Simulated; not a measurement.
# Decay of the STM corrugation of Al(210) with tip height at +0.1 V

A constant-current image shows atoms only as far as the contour followed by the tip is corrugated. Whoever draws the tip back, to spare the surface or to steady the current, gives up part of that corrugation. For Al(210) at a sample bias of +0.1 V, we ask how much is left at a greater height when the corrugation at a lower one is known.

## The decay law

In the Tersoff–Hamann picture the tip follows a surface of constant density of the sample states in the bias window. Take the potential above the surface as flat. A state with parallel wavevector k then falls off as

exp(−√(κ² + k²) z)

where κ belongs to k = 0. We assume that waves near k = 0 carry the lateral mean of the density, which therefore falls as exp(−2κz).

A lateral Fourier component G of the density is a sum of products of two waves whose wavevectors differ by G. Two cases matter:

- **Zone edge.** Waves at +G/2 and −G/2 give the slowest modulated term, with decay rate 2√(κ² + G²/4).
- **Zone centre.** The wave at k = 0 pairs with the one at G, with decay rate κ + √(κ² + G²).

Keep only the shortest G, and let m be the amplitude of the modulation divided by the mean. On a contour of constant density the height shift δz obeys

2κ δz = ln(1 + m cos Gx)

For small m, the height from trough to crest is Δz = m/κ. It falls as exp(−βz), where β is the decay rate of the modulated term less that of the mean:

β_edge = 2√(κ² + G²/4) − 2κ

β_centre = √(κ² + G²) − κ

## Numbers for Al(210)

| quantity | symbol | value | unit | origin |
| --- | --- | --- | --- | --- |
| longer side of the surface cell | a | 4.960 | Å | computed [1] |
| sine of the angle between its sides | sinγ | 0.9129 | – | computed [1] |
| decay constant of the planar mean of the density of the window (half the slope of its logarithm) | κ | 1.125 | 1/Å | computed [1] |
| lower tip height over the top atom | z_1 | 3 | Å | chosen condition |
| greater tip height | z_2 | 5 | Å | chosen condition |
| corrugation, highest less lowest point, at the lower height | Δz_1 | 0.6354 | Å | computed [1] |

[1] Computed: unnamed code, plane-wave DFT, PBE-D3(BJ), built-in PAW; Tersoff-Hamann images.

The heights are set points: each stands for the mean density at that height, which the tip then follows.

The cell was given to the calculation as an input. For a and sin γ, "computed" therefore means only that they follow from the geometry of that cell; they are not lengths and angles predicted by PBE-D3(BJ). The length a sin γ is the spacing of the atomic rows that run along the shorter side of the cell. It fixes the shortest reciprocal vector:

G = 2π/(a sin γ) = 2π/(4.960 Å × 0.9129) = 1.388 Å⁻¹

The two decay rates are

β_edge = 2√(1.125² + 1.388²/4) − 2 × 1.125 = 0.3937 Å⁻¹

β_centre = √(1.125² + 1.388²) − 1.125 = 0.6617 Å⁻¹

The tip is drawn back by 2 Å, so that

Δz₂(edge) = 0.6354 Å × exp(−0.3937 × 2) = 0.289 Å

Δz₂(centre) = 0.6354 Å × exp(−0.6617 × 2) = 0.169 Å

The law thus leaves between 27 % and 45 % of the corrugation.

Was the modulation small to begin with? If the density falls at the mean rate over crest and trough alike, its ratio between them at the lower height is

M₁ = exp(2κΔz₁) = exp(2 × 1.125 × 0.6354) = 4.18

This is not a weak modulation.

## Comparison with the computed image

| quantity | model | reference value | unit | model less reference |
| --- | --- | --- | --- | --- |
| corrugation at the greater height, zone-edge limit | 0.289 | 0.252 (a) | Å | +0.0370 (+14.7 %) |
| corrugation at the greater height, zone-centre limit | 0.169 | 0.252 (a) | Å | −0.0830 (−33 %) |

(a) Full calculation, as in [1].

The reference is the corrugation read from the density-functional image at 5 Å. It keeps about 40 % of the value at 3 Å. Since κ and Δz₁ come from the same calculation, the comparison tests the decay law on the states of that calculation. It does not test how well those states describe the real surface.

The reference lies between the two estimates, nearer to the zone-edge one. It is tempting to read this as a mixture of zone-edge and zone-centre states, but the size of M₁ forbids it.

**Strong modulation (argued).** For a single cosine, m = (M − 1)/(M + 1), which is about 0.61 at the lower height. The linear relation m = κΔz takes it as about 0.71. At the greater height the same error is only a few per cent. Correcting both ends lowers the zone-edge estimate by somewhat more than a tenth, which is nearly its whole excess, and moves the zone-centre estimate further from the reference. Moreover, m is larger closer to the surface, and the trough lies closer to it than the crest does. This deepens the contour at 3 Å most and so lowers the corrected estimate again. Further lateral components, left out of the law, add to the corrugation as well. The computed contour also varies along the atomic rows, which the shortest G cannot produce; on a line between the top atoms this variation falls from about 0.3 Å to 0.1 Å, faster than the whole corrugation.

**The states that carry the mean.** The full calculation gives a work function of about 4.2 eV. For the wave at k = 0 this means a decay constant some 7 % smaller than the κ used here. The computed mean therefore falls faster than that wave, and waves with k ≠ 0 must carry a good part of it. If the modulated terms are given the smaller constant while the mean keeps its computed slope, both β shrink and both estimates rise by more than a quarter.

In the extreme case of zone-edge states alone, mean and modulation would fall together and m would not decay at all. The two estimates are therefore cases of a model, not strict bounds.

The strong modulation lowers the estimates, and the faster fall of the mean raises them. The zone-edge estimate is the closer of the two, but with corrections of opposite sign left out, its closeness does not establish which states form the image.

The reference has doubts of its own. The run warned of a rough exchange–correlation potential where the density is thin, which is where the tip moves. The image also leaves out the tip's potential and the bias field across the gap, so a measured corrugation may differ from it. The narrow window is a further concern. At +0.1 V it takes in only the states that the k mesh and a slab of finite thickness happen to place there, and the smearing used to fill the levels is not small against its width. Mesh, smearing and slab thickness were not varied here, so it remains open how much κ and the corrugation at either height depend on them.

For Al(210) at +0.1 V, then, drawing the tip back from 3 to 5 Å leaves about two fifths of the corrugation according to the images computed with a single choice of mesh, smearing and slab. The simple law gives the right scale: its two cases miss the computed corrugation by about 15 % and 33 %.

## A neighbouring quantity

The same law gives the decay rate of the corrugation between two heights that both lie beyond 5 Å. There the modulation is weak and the linear relation holds well. The slope of ln Δz against height, taken together with the slope of the mean density over the same heights, would then give the decay rate of the modulated term itself. That rate bears on which pairs of states carry the corrugation, a question that the comparison above leaves open.

Measured cost of this study's runs, whether or not they are used above (PBE-D3(BJ), Al, 10 atoms, cutoff 420 eV), all on 2 threads of Arm Neoverse V1, shared host:

| run | k-mesh | wall time |
| --- | --- | --- |
| relaxation of atoms | 8×6×1 | 64 s |
| SCF and DOS | 16×14×1 | 2.3 min |
